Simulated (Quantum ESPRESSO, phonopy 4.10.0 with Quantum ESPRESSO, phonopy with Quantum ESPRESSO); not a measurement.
# WS2, 3 layers: zone-centre modes from displaced atoms

Is this structure of WS2, 3 layers stable at the zone centre?

Main program and level: Quantum ESPRESSO 7.5; DFT LDA, plane waves, GBRV ultrasoft pseudopotentials (first level).

## 1. Starting point

The cell holds 9 atoms: 3 W and 6 S. Cell: a = 3.155 Å, b = 3.155 Å, c = 30.460 Å, α = 90.0°, β = 90.0°, γ = 120.0°. Vacuum lies along c.

As a file:

```
W S
1.0
     1.57750   -2.73231    0.00000
     1.57750    2.73231    0.00000
     0.00000    0.00000   30.46000
W S
3 6
Direct
  0.33333 0.66667 0.29777
  0.66667 0.33333 0.50000
  0.33333 0.66667 0.70223
  0.66667 0.33333 0.34931
  0.66667 0.33333 0.24622
  0.33333 0.66667 0.55154
  0.33333 0.66667 0.44846
  0.66667 0.33333 0.75378
  0.66667 0.33333 0.65069
```

## 2. The level's own cell, Quantum ESPRESSO LDA

A level has its own equilibrium cell, which is sought here; levels that aren't relaxed below take the first one's cell. Plane waves with GBRV ultrasoft potentials: the basis doesn't move with the atoms and converges with the cutoff.

relax.py reads:

```python
import os
import numpy as np
from ase.io import read, write
from ase.calculators.espresso import Espresso, EspressoProfile
from ase.constraints import FixSymmetry
from ase.optimize import BFGS
from ase.filters import FrechetCellFilter

def calculator(label):
    return Espresso(profile=EspressoProfile(command='mpirun -n 8 pw.x -nk 8', pseudo_dir=os.path.abspath('pseudo')), directory=label,
                    pseudopotentials={'W': 'W.upf', 'S': 'S.upf'}, kpts=(9, 9, 1),
                    input_data=dict(ecutwfc=54.0, ecutrho=324.0, occupations='smearing', smearing='gaussian', degauss=0.002, conv_thr=1e-10,
                                    mixing_beta=0.7, electron_maxstep=200, tprnfor=True, tstress=True))

atoms = read('POSCAR')
atoms.set_constraint(FixSymmetry(atoms, symprec=1e-3))
atoms.calc = calculator('relax')
opt = BFGS(FrechetCellFilter(atoms, mask=[1, 1, 0, 0, 0, 1]), trajectory='relax.traj')
if not opt.run(fmax=0.002, steps=80):
    raise RuntimeError('relaxation not converged')
print('cell', atoms.cell.cellpar().round(4), 'volume per atom', round(atoms.get_volume() / len(atoms), 4))
```

POSCAR reads:

```
W  S 
 1.0000000000000000
     1.5774999999999999   -2.7323101489399035    0.0000000000000000
     1.5774999999999999    2.7323101489399035    0.0000000000000000
     0.0000000000000000    0.0000000000000000   30.4600000000000009
 W   S  
   3   6
Direct
  0.3333333333333333  0.6666666666666666  0.2977675640183847
  0.6666666666666666  0.3333333333333334  0.4999999999999999
  0.3333333333333333  0.6666666666666666  0.7022324359816152
  0.6666666666666666  0.3333333333333334  0.3493105712409718
  0.6666666666666666  0.3333333333333334  0.2462245567957977
  0.3333333333333333  0.6666666666666666  0.5515430072225870
  0.3333333333333333  0.6666666666666666  0.4484569927774130
  0.6666666666666666  0.3333333333333334  0.7537754432042022
  0.6666666666666666  0.3333333333333334  0.6506894287590281
```

On the command line:

```
$ python relax.py
```

Then come: displaced cells, Quantum ESPRESSO LDA (own cell); from forces to phonons, Quantum ESPRESSO LDA (own cell); relaxing the cell, Quantum ESPRESSO PBEsol; displaced cells, Quantum ESPRESSO PBEsol (own cell); force constants by phonopy, Quantum ESPRESSO PBEsol (own cell); the two compared: Quantum ESPRESSO LDA GBRV ultrasoft 40 (own cell) and Quantum ESPRESSO PBEsol GBRV ultrasoft 40 (own cell); the ladder. Settings of the main run: X LDA, P GBRV ultrasoft, cutoff 40 Ry, smearing width 0.002 Ry, 9×9×1 k-mesh, own relaxed cell on, 1×1×1 supercell, displacement 0.02 Å, n displaced cells 14.

**Question.** What will these runs give for the highest and lowest optical mode, Quantum ESPRESSO LDA GBRV ultrasoft 40 (own cell); and highest optical zone-centre mode (first level)?

With Quantum ESPRESSO LDA the optical modes of WS2 at the zone centre run from 14 to 442 cm⁻¹, so it is stable at Γ. Each in its own relaxed cell, Quantum ESPRESSO PBEsol GBRV ultrasoft 40 misses Quantum ESPRESSO LDA GBRV ultrasoft 40 by 1.3 % of its highest frequency (root mean square). The rigid-layer modes lie at 14, 22, 25 and 39 cm⁻¹ with LDA; 9, 13, 17 and 23 cm⁻¹ with PBEsol.

```
highest and lowest optical mode, Quantum ESPRESSO LDA GBRV ultrasoft 40 (own cell)    : 442 and 14 cm⁻¹
highest and lowest optical mode, Quantum ESPRESSO PBEsol GBRV ultrasoft 40 (own cell) : 437 and 9 cm⁻¹
highest optical zone-centre mode (no LO-TO term) (first level)                        : 442.1 cm⁻¹
```

Where modes are paired by rank, a crossing of modes can hide larger changes than these shares show. No row of the table has an imaginary mode at the zone centre; other wavevectors were not solved. These are harmonic frequencies at zero temperature: anharmonic shifts and linewidths and thermal expansion are left out. Spin-orbit coupling is left out, which can matter for the heavy elements here. The sheet is repeated along c with vacuum between and no cut of the Coulomb interaction. The slab follows the bulk's usual stacking. Volumes include the vacuum, so their changes are changes of area. Without a dispersion term the binding between layers is left to the functional's own error: LDA binds by chance, gradient-corrected functionals hardly bind.

Wall times in the study that this comes from, which may hold more runs than are used here (Quantum ESPRESSO, WS2, 9 atoms, k-mesh 9×9×1), all on 8 threads of Arm Neoverse V1, shared host:

| run | level | supercell | wall time |
| --- | --- | --- | --- |
| relax cell and atoms | LDA | – | 24 min |
| forces on displaced supercells | LDA | 1×1×1 | 17 min |
| relax cell and atoms | PBEsol | – | 26 min |
| forces on displaced supercells | PBEsol | 1×1×1 | 16 min |

[Host names and launcher messages were left out of these logs when they were recorded.]

[Logs are printed without paths, hosts, clocks, repeated set-up lines and the standing remarks that a program may print on its own settings, such as how far it seeks lower states.]

[Hosts, paths, dates, database ids (printed as entryN), source tags and the programs' standing remarks are cut or masked in the printed files.]
